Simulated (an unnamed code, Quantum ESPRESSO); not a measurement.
# Mo(110) under a row of overlayers, part 3 of 7

Which overlayers raise and which lower the work function of Mo(110), and does electronegativity predict it?

Quantum ESPRESSO 7.5; plane-wave DFT, PBE, GBRV ultrasoft pseudopotentials; geometry by the unnamed code with PAW datasets.

So far. Step 3 (Self-consistent run, clean face): The run needed 28 iterations to bring the estimated error under 1e-07 Ry; the largest force on any atom, held or free, is 0.67 eV/Å. Step 3 (Self-consistent run, clean face): Inside the slab this potential holds the local part of the pseudopotentials, which can be repulsive at the nuclei; only its value in the vacuum has a meaning of its own.

## Step 4: Projected density of states, clean face

projwfc.x splits the states by atom and orbital; the spilling says how much the atomic basis misses.

File clean.pdos.in:

```
&projwfc
  prefix = 'clean.esm'
  outdir = './out'
  filpdos = 'clean.pdos'
  Emin = -12.636
  Emax = -0.636
  DeltaE = 0.1
  ngauss = 0
  degauss = 0.01
/
```

The run is started by

```
$ OMP_NUM_THREADS=1 mpirun -n 4 projwfc.x -in clean.pdos.in > clean.pdos.out
```

Numbers of over 12 decimals in the logs are rounded to 6 here.

Log:

```text
[banner, memory and clock lines left out]
Program PROJWFC v.7.5 starts

          URL

     ./out/clean.esm.save/

     IMPORTANT: XC functional enforced from input :
     Exchange-correlation= PBE
                           (   1   4   3   4   0   0   0)
     Any further DFT definition will be discarded
     Please, verify this is what you really want

     Check: negative core charge=   -0.000001

     negative rho (up, down):  3.849E-03 0.000E+00

     Gaussian broadening (read from input): ngauss,degauss=   0    0.010000

     Calling projwave ....
     one sub-group per band group will be used

     linear algebra parallelized on   4 procs

  Problem Sizes
  natomwfc =           65
  nx       =           33
  nbnd     =           42
  nkstot   =           31
  npwx     =         1324
  nkb      =           90

     Atomic states used for projection
     (read from pseudopotential files):

     state #   1: atom   1 (Mo ), wfc  1 (l=0 m= 1)
     state #   2: atom   1 (Mo ), wfc  2 (l=1 m= 1)
     state #   3: atom   1 (Mo ), wfc  2 (l=1 m= 2)
     state #   4: atom   1 (Mo ), wfc  2 (l=1 m= 3)
     state #   5: atom   1 (Mo ), wfc  3 (l=2 m= 1)
     state #   6: atom   1 (Mo ), wfc  3 (l=2 m= 2)
     state #   7: atom   1 (Mo ), wfc  3 (l=2 m= 3)
     state #   8: atom   1 (Mo ), wfc  3 (l=2 m= 4)
     state #   9: atom   1 (Mo ), wfc  3 (l=2 m= 5)
     state #  10: atom   1 (Mo ), wfc  4 (l=0 m= 1)
     state #  11: atom   1 (Mo ), wfc  5 (l=1 m= 1)
     state #  12: atom   1 (Mo ), wfc  5 (l=1 m= 2)
     state #  13: atom   1 (Mo ), wfc  5 (l=1 m= 3)
     state #  14: atom   2 (Mo ), wfc  1 (l=0 m= 1)
     state #  15: atom   2 (Mo ), wfc  2 (l=1 m= 1)
     state #  16: atom   2 (Mo ), wfc  2 (l=1 m= 2)
     state #  17: atom   2 (Mo ), wfc  2 (l=1 m= 3)
     state #  18: atom   2 (Mo ), wfc  3 (l=2 m= 1)
     state #  19: atom   2 (Mo ), wfc  3 (l=2 m= 2)
     state #  20: atom   2 (Mo ), wfc  3 (l=2 m= 3)
     state #  21: atom   2 (Mo ), wfc  3 (l=2 m= 4)
     state #  22: atom   2 (Mo ), wfc  3 (l=2 m= 5)
     state #  23: atom   2 (Mo ), wfc  4 (l=0 m= 1)
     state #  24: atom   2 (Mo ), wfc  5 (l=1 m= 1)
     state #  25: atom   2 (Mo ), wfc  5 (l=1 m= 2)
     state #  26: atom   2 (Mo ), wfc  5 (l=1 m= 3)
     state #  27: atom   3 (Mo ), wfc  1 (l=0 m= 1)
     state #  28: atom   3 (Mo ), wfc  2 (l=1 m= 1)
     state #  29: atom   3 (Mo ), wfc  2 (l=1 m= 2)
     state #  30: atom   3 (Mo ), wfc  2 (l=1 m= 3)
     state #  31: atom   3 (Mo ), wfc  3 (l=2 m= 1)
     state #  32: atom   3 (Mo ), wfc  3 (l=2 m= 2)
     state #  33: atom   3 (Mo ), wfc  3 (l=2 m= 3)
     state #  34: atom   3 (Mo ), wfc  3 (l=2 m= 4)
     state #  35: atom   3 (Mo ), wfc  3 (l=2 m= 5)
     state #  36: atom   3 (Mo ), wfc  4 (l=0 m= 1)
     state #  37: atom   3 (Mo ), wfc  5 (l=1 m= 1)
     state #  38: atom   3 (Mo ), wfc  5 (l=1 m= 2)
     state #  39: atom   3 (Mo ), wfc  5 (l=1 m= 3)
     state #  40: atom   4 (Mo ), wfc  1 (l=0 m= 1)
     state #  41: atom   4 (Mo ), wfc  2 (l=1 m= 1)
     state #  42: atom   4 (Mo ), wfc  2 (l=1 m= 2)
     state #  43: atom   4 (Mo ), wfc  2 (l=1 m= 3)
     state #  44: atom   4 (Mo ), wfc  3 (l=2 m= 1)
     state #  45: atom   4 (Mo ), wfc  3 (l=2 m= 2)
     state #  46: atom   4 (Mo ), wfc  3 (l=2 m= 3)
     state #  47: atom   4 (Mo ), wfc  3 (l=2 m= 4)
     state #  48: atom   4 (Mo ), wfc  3 (l=2 m= 5)
     state #  49: atom   4 (Mo ), wfc  4 (l=0 m= 1)
     state #  50: atom   4 (Mo ), wfc  5 (l=1 m= 1)
     state #  51: atom   4 (Mo ), wfc  5 (l=1 m= 2)
     state #  52: atom   4 (Mo ), wfc  5 (l=1 m= 3)
     state #  53: atom   5 (Mo ), wfc  1 (l=0 m= 1)
     state #  54: atom   5 (Mo ), wfc  2 (l=1 m= 1)
     state #  55: atom   5 (Mo ), wfc  2 (l=1 m= 2)
     state #  56: atom   5 (Mo ), wfc  2 (l=1 m= 3)
     state #  57: atom   5 (Mo ), wfc  3 (l=2 m= 1)
     state #  58: atom   5 (Mo ), wfc  3 (l=2 m= 2)
     state #  59: atom   5 (Mo ), wfc  3 (l=2 m= 3)
     state #  60: atom   5 (Mo ), wfc  3 (l=2 m= 4)
     state #  61: atom   5 (Mo ), wfc  3 (l=2 m= 5)
     state #  62: atom   5 (Mo ), wfc  4 (l=0 m= 1)
     state #  63: atom   5 (Mo ), wfc  5 (l=1 m= 1)
     state #  64: atom   5 (Mo ), wfc  5 (l=1 m= 2)
     state #  65: atom   5 (Mo ), wfc  5 (l=1 m= 3)

[... projections of each state ...]
Lowdin Charges:

     Atom #   1: total charge =  13.9741, s =  2.3054,
     Atom #   1: total charge =  13.9741, p =  6.7961, pz=  2.2102, px=  2.2864, py=  2.2995,
     Atom #   1: total charge =  13.9741, d =  4.8727, dz2=  0.9210, dxz=  0.8565, dyz=  1.0611, dx2-y2=  0.8908, dxy=  1.1433,
     Atom #   2: total charge =  13.9913, s =  2.2328,
     Atom #   2: total charge =  13.9913, p =  6.9346, pz=  2.3176, px=  2.3008, py=  2.3161,
     Atom #   2: total charge =  13.9913, d =  4.8239, dz2=  1.0215, dxz=  0.7963, dyz=  1.0771, dx2-y2=  0.8542, dxy=  1.0749,
     Atom #   3: total charge =  13.9930, s =  2.2294,
     Atom #   3: total charge =  13.9930, p =  6.9169, pz=  2.3055, px=  2.3049, py=  2.3065,
     Atom #   3: total charge =  13.9930, d =  4.8466, dz2=  1.0241, dxz=  0.7916, dyz=  1.0993, dx2-y2=  0.8696, dxy=  1.0621,
     Atom #   4: total charge =  13.9922, s =  2.2306,
     Atom #   4: total charge =  13.9922, p =  6.9280, pz=  2.3145, px=  2.3004, py=  2.3132,
     Atom #   4: total charge =  13.9922, d =  4.8335, dz2=  1.0150, dxz=  0.8060, dyz=  1.0879, dx2-y2=  0.8574, dxy=  1.0672,
     Atom #   5: total charge =  13.9742, s =  2.3005,
     Atom #   5: total charge =  13.9742, p =  6.7853, pz=  2.2034, px=  2.2875, py=  2.2945,
     Atom #   5: total charge =  13.9742, d =  4.8883, dz2=  0.9201, dxz=  0.8610, dyz=  1.0826, dx2-y2=  0.8892, dxy=  1.1354,
     Spilling Parameter:   0.0011

Note: The following floating-point exceptions are signalling: IEEE_DIVIDE_BY_ZERO IEEE_UNDERFLOW_FLAG
Note: The following floating-point exceptions are signalling: IEEE_DIVIDE_BY_ZERO IEEE_UNDERFLOW_FLAG
Note: The following floating-point exceptions are signalling: IEEE_DIVIDE_BY_ZERO IEEE_UNDERFLOW_FLAG
Note: The following floating-point exceptions are signalling: IEEE_DIVIDE_BY_ZERO IEEE_UNDERFLOW_FLAG
```

This step gave:

```
spilling of the projection : 0.0011
```

Projected DOS an atom over height of the atomic layer and energy from the Fermi level. Columns are the atomic layers from the bottom up.

Ten even steps from '0' (0.00 states/eV) to '9' (1.88 states/eV), each cell a mean:
```
67666
74446
74437
62226
62226
73437
97869
65655
76666
89898
47885
56565
58686
26663
14652
01110
00000
00000
00000
00000
00000
00000
```
Columns: height of the atomic layer (Å) from -4.43 to 4.43; rows upwards: energy from the Fermi level (eV) from -8.00 to 1.10.

The atomic orbitals miss 0.1 % of the occupied states; for empty states the projections can miss much more.

## Step 5: Relaxation with the unnamed code, Cu overlayer

Level of this step: plane-wave DFT, PBE, unnamed-code PAW (unnamed code).

System of this step: Mo(110), 5 layers, one monolayer of Cu on longbridge sites. The cell holds 6 atoms: 5 Mo and 1 Cu. Cell: a = 2.728 Å, b = 2.728 Å, c = 27.910 Å, α = 90.0°, β = 90.0°, γ = 70.5°. It derives from Mo. Vacuum lies along c.

File input.yaml:

```yaml
crystal:
  lattice:
    - [2.2273863607, -1.575, 0.0]
    - [2.2273863607, 1.575, 0.0]
    - [0.0, 0.0, 27.909545443]
  atoms:
    - { symbol: Mo, position: [0.0, 0.0, 0.2973892935] }
    - { symbol: Mo, position: [0.5, 0.5, 0.3771966255] }
    - { symbol: Mo, position: [0.0, 0.0, 0.4570039576] }
    - { symbol: Mo, position: [0.5, 0.5, 0.5368112896] }
    - { symbol: Mo, position: [0.0, 0.0, 0.6166186217] }
    - { symbol: Cu, position: [0.5, 0.5, 0.7021539669] }
kpoints:
  mp_grid: { grid: [10, 10, 1] }
hamiltonian:
  xc: pbe
scf:
  occupations: { method: fermi_dirac, width: 0.1 }
  convergence: { dr2_threshold: 1.0e-08 }
efield:
  axis: 3
  dipole_correction: true
  ramp_position: 0.97
  ramp_width: 0.04
relax:
  f_tol: 0.01
  constraints: [{ sites: [0, 1, 2] }]
output:
  write_potential: true
  write_density: true
  volumetric_format: npy
```

The run is started by

```
$ dft run input.yaml --threads 4 --pin off --max-ram 8192MiB --backend cpu --events-out ev --progress --plain --runs-dir out
```

Log:

```text
[...]
Crystal: 6 atoms, lattice volume = 195.821 Å³
Basis set: ecut = 420 eV, 3911 PW (Γ), exchange–correlation on 40×40×384 points (8 copies of the dense FFT grid, shifted against one another)
Bands: 54, of which v1, the nominal top of the filled ones, is band 45 counted from 1 (44 counted from 0)
Symmetry: 4 space group operations
[...]
F+E_penalty+E_count = -31403.09140123 eV   max|allowed force component| = 3.809e-3 eV/Å
  atoms:
    - { symbol: Mo, position: [0.0, 0.0, 0.297389] }
    - { symbol: Mo, position: [0.5, 0.5, 0.377197] }
    - { symbol: Mo, position: [0.0, 0.0, 0.457004] }
    - { symbol: Mo, position: [0.5, 0.5, 0.537545] }
    - { symbol: Mo, position: [-2.3574216441718673e-19, -2.3574216441718673e-19, 0.616393] }
    - { symbol: Cu, position: [0.5, 0.5, 0.690201] }
[key lines of the parts left out:]
SCF converged after 9 iterations
Free energy (F): -31403.091401 eV
Fermi energy:    7.059062 eV
Dipole field:    D = 0.012065 V/Å  (p = 0.013057 e·Å, saw-weighted, corrected)
Work function:   Φ+ = 4.3435 eV   Φ− = 4.6803 eV
```

The job ended after 31 s (4 threads; peak memory 0.67 GiB).

Relaxation path:

```
step  energy less that of the first step (eV)  largest force component (eV/Å)
   1                                   0.0000                          0.9613
   2                                  -0.1727                          0.2243
   3                                  -0.1899                          0.1228
   4                                  -0.1937                          0.0038
```

Forces are held to the 4 operations that the run works with; a distortion that breaks them can't arise in this run.

The atoms that moved most (Å):

```
atom     dx     dy      dz  length
 Cu6  0.000  0.000  -0.334   0.334
 Mo4  0.000  0.000   0.020   0.020
 Mo5  0.000  0.000  -0.006   0.006
```

The relaxed structure:

```xyz
6
Lattice="2.2274 -1.5750 0.0000 2.2274 1.5750 0.0000 0.0000 0.0000 27.9095" Properties=species:S:1:pos:R:3
Mo    0.0000    0.0000    8.3000
Mo    2.2274    0.0000   10.5274
Mo    0.0000    0.0000   12.7548
Mo    2.2274    0.0000   15.0026
Mo    0.0000    0.0000   17.2032
Cu    2.2274    0.0000   19.2632
```

The relaxation lowers the energy by 32 meV an atom. Held were the atoms numbered 1, 2 and 3; the forces quoted are those on the free ones.

Read from the output:

| Item | Value |
| --- | --- |
| free energy | -31403.0914 eV |
| energy at zero smearing | -31403.0073 eV |
| smearing term TS | 0.1681 eV |
| Fermi energy | 7.059 eV |
| work function of the upper face | 4.344 eV |
| work function of the lower face | 4.680 eV |
| dipole along the normal | 0.01306 e·Å |

## Step 6: Self-consistent run, Cu overlayer

Level of this step: plane-wave DFT, PBE, GBRV ultrasoft pseudopotentials (Quantum ESPRESSO 7.5).

File Cu.esm.in:

```
&control
  prefix = 'Cu.esm'
  outdir = './out'
  pseudo_dir = './pseudo'
  calculation = 'scf'
  tprnfor = .true.
/
&system
  ibrav = 0
  nat = 6
  ntyp = 2
  ecutwfc = 40
  ecutrho = 200
  occupations = 'smearing'
  smearing = 'mv'
  degauss = 0.02
  assume_isolated = 'esm'
  esm_bc = 'bc1'
/
&electrons
  conv_thr = 1e-07
  mixing_beta = 0.4
  electron_maxstep = 120
  mixing_mode = 'local-TF'
/
ATOMIC_SPECIES
  Mo  95.9500  mo_pbe_v1.uspp.F.UPF
  Cu  63.5460  cu_pbe_v1.2.uspp.F.UPF
CELL_PARAMETERS angstrom
  2.22738636070000 -1.57500000000000 0.00000000000000
  2.22738636070000 1.57500000000000 0.00000000000000
  0.00000000000000 0.00000000000000 27.90954544300000
ATOMIC_POSITIONS crystal
  Mo  0.000000000000 0.000000000000 -0.196406079462
  Mo  0.500000000000 0.500000000000 -0.116598747462
  Mo  0.000000000000 0.000000000000 -0.036791415362
  Mo  0.500000000000 0.500000000000 0.043750084291
  Mo  -0.000000000000 -0.000000000000 0.122597300705
  Cu  0.500000000000 0.500000000000 0.196406079462
K_POINTS automatic
  10 10 1 0 0 0
```

The run is started by

```
$ OMP_NUM_THREADS=1 mpirun -n 4 pw.x -nk 4 -in Cu.esm.in > Cu.esm.out
```

Log:

```text
[banner, memory and clock lines left out]
Program PWSCF v.7.5 starts

          URL

     Message from routine setup:
     using ibrav=0 with symmetry is DISCOURAGED, use correct ibrav instead

     G-vector sticks info

     bravais-lattice index     =            0
     lattice parameter (alat)  =       5.1551  a.u.
     unit-cell volume          =    1321.4644 (a.u.)^3
     number of atoms/cell      =            6
     number of atomic types    =            2
     number of electrons       =        89.00
     number of Kohn-Sham states=           54
     kinetic-energy cutoff     =      40.0000  Ry
     charge density cutoff     =     200.0000  Ry
     scf convergence threshold =      1.0E-07
     mixing beta               =       0.4000
     number of iterations used =            8  local-TF  mixing
     Exchange-correlation= SLA  PW   PBE  PBE
                           (   1   4   3   4   0   0   0)

     Effective Screening Medium Method
     Boundary Conditions: Vacuum-Slab-Vacuum
     total charge in unit cell        =   0.0000
     grid points for fit at edges     =        4

     celldm(1)=   5.155135  celldm(2)=   0.000000  celldm(3)=   0.000000
     celldm(4)=   0.000000  celldm(5)=   0.000000  celldm(6)=   0.000000

     crystal axes: (cart. coord. in units of alat)
               a(1) = (   0.816497  -0.577350   0.000000 )
               a(2) = (   0.816497   0.577350   0.000000 )
               a(3) = (   0.000000   0.000000  10.230847 )

     reciprocal axes: (cart. coord. in units 2 pi/alat)
               b(1) = (  0.612372 -0.866025  0.000000 )
               b(2) = (  0.612372  0.866025 -0.000000 )
               b(3) = ( -0.000000  0.000000  0.097744 )

     PseudoPot. # 1 for Mo read from file:
     ./pseudo/mo_pbe_v1.uspp.F.UPF
     Pseudo is Ultrasoft + core correction, Zval = 14.0
     Generated by new atomic code, or converted to UPF format
     Using radial grid of  889 points,  6 beta functions with:
                l(1) =   0
                l(2) =   0
                l(3) =   1
                l(4) =   1
                l(5) =   2
                l(6) =   2
     Q(r) pseudized with  6 coefficients,  rinner =    1.000   1.000   1.000
                                                       1.000   1.000

     PseudoPot. # 2 for Cu read from file:
     ./pseudo/cu_pbe_v1.2.uspp.F.UPF
     Pseudo is Ultrasoft + core correction, Zval = 19.0
     Generated by new atomic code, or converted to UPF format
     Using radial grid of  867 points,  6 beta functions with:
                l(1) =   0
                l(2) =   0
                l(3) =   1
                l(4) =   1
                l(5) =   2
                l(6) =   2
     Q(r) pseudized with  8 coefficients,  rinner =    1.150   1.150   1.150
                                                       1.150   1.150

[...]
ethr =  1.00E-02,  avg # of iterations = 38.8

     negative rho (up, down):  2.034E+00 0.000E+00

     total energy              =   -1707.84500613 Ry
     estimated scf accuracy    <    7102.55133653 Ry

     iteration #  5     ecut=    40.00 Ry     beta= 0.40
     Davidson diagonalization with overlap
     c_bands:  4 eigenvalues not converged
     c_bands:  4 eigenvalues not converged
     c_bands:  2 eigenvalues not converged
     c_bands:  3 eigenvalues not converged
     c_bands:  2 eigenvalues not converged
     ethr =  1.00E-02,  avg # of iterations = 42.5

     negative rho (up, down):  3.400E+00 0.000E+00

     total energy              =   -1293.00403595 Ry
     estimated scf accuracy    <   18779.69543377 Ry

     iteration #  6     ecut=    40.00 Ry     beta= 0.40
     Davidson diagonalization with overlap
     c_bands:  2 eigenvalues not converged
     c_bands:  3 eigenvalues not converged
     c_bands:  2 eigenvalues not converged
     c_bands:  4 eigenvalues not converged
     ethr =  1.00E-02,  avg # of iterations = 27.1

     negative rho (up, down):  6.093E+00 0.000E+00

     total energy              =   -1256.11576981 Ry
     estimated scf accuracy    <   11102.25902957 Ry

     iteration #  7     ecut=    40.00 Ry     beta= 0.40
     Davidson diagonalization with overlap
     c_bands:  2 eigenvalues not converged
     ethr =  1.00E-02,  avg # of iterations = 53.6

     negative rho (up, down):  4.687E+00 0.000E+00

     total energy              =   -2924.03420602 Ry
     estimated scf accuracy    <   30990.26691661 Ry

     iteration #  8     ecut=    40.00 Ry     beta= 0.40
     Davidson diagonalization with overlap
     c_bands:  1 eigenvalues not converged
     c_bands:  2 eigenvalues not converged
     ethr =  1.00E-02,  avg # of iterations = 14.5

     negative rho (up, down):  4.251E+00 0.000E+00

     total energy              =   -3355.24862382 Ry
     estimated scf accuracy    <   32369.23163599 Ry

     iteration #  9     ecut=    40.00 Ry     beta= 0.40
     Davidson diagonalization with overlap
     c_bands:  5 eigenvalues not converged
     ethr =  1.00E-02,  avg # of iterations =  3.0

     negative rho (up, down):  4.470E+00 0.000E+00

     total energy              =   -3827.90473955 Ry
     estimated scf accuracy    <   32276.14005168 Ry

     iteration # 10     ecut=    40.00 Ry     beta= 0.40
     Davidson diagonalization with overlap
     ethr =  1.00E-02,  avg # of iterations =  1.6

     negative rho (up, down):  7.867E+00 0.000E+00

     total energy              =   -5792.53536780 Ry
     estimated scf accuracy    <   32139.29484314 Ry

     iteration # 11     ecut=    40.00 Ry     beta= 0.40
     Davidson diagonalization with overlap
     ethr =  1.00E-02,  avg # of iterations =  3.0

     negative rho (up, down):  7.542E+00 0.000E+00

     total energy              =   -5680.91535310 Ry
     estimated scf accuracy    <   30795.28595988 Ry

     iteration # 12     ecut=    40.00 Ry     beta= 0.40
     Davidson diagonalization with overlap
     ethr =  1.00E-02,  avg # of iterations =  1.1

     negative rho (up, down):  7.591E+01 0.000E+00

     total energy              =  -54679.84557611 Ry
     estimated scf accuracy    <   30636.46402466 Ry

     iteration # 13     ecut=    40.00 Ry     beta= 0.40
     Davidson diagonalization with overlap
[MPI's abort notice left out]

"abort". This may have caused other processes in the application to be
terminated by signals sent by prterun (as reported here).
```

Residual by cycle:

cycle, log10 residual and a bar from the least value:
```
        1        4.0 ##################
        2        4.5 #############################
        3        3.3 
        4        3.9 #############
        5        4.3 ########################
        6        4.0 ##################
        7        4.5 ##############################
        8        4.5 ##############################
        9        4.5 ##############################
       10        4.5 ##############################
       11        4.5 #############################
       12        4.5 #############################
```

The run ended with an error.

After 12 cycles the residual stands at 30636.

The message is a late symptom: the SCF loop had diverged, with an estimated accuracy of 3.06e+04 Ry in its last cycle.

(Continued in part 4 of 7.)

[Logs are printed without paths, hosts, clocks, repeated set-up lines and the standing remarks that a program may print on its own settings, such as how far it seeks lower states.]

[Hosts, paths, dates, database ids (printed as entryN), source tags and the programs' standing remarks are cut or masked in the printed files.]

[Maps of the electrostatic potential energy from the unnamed code leave out the sawtooth potential of an applied field or a dipole correction, so their vacuum need not be flat; planar profiles and work functions include it.]
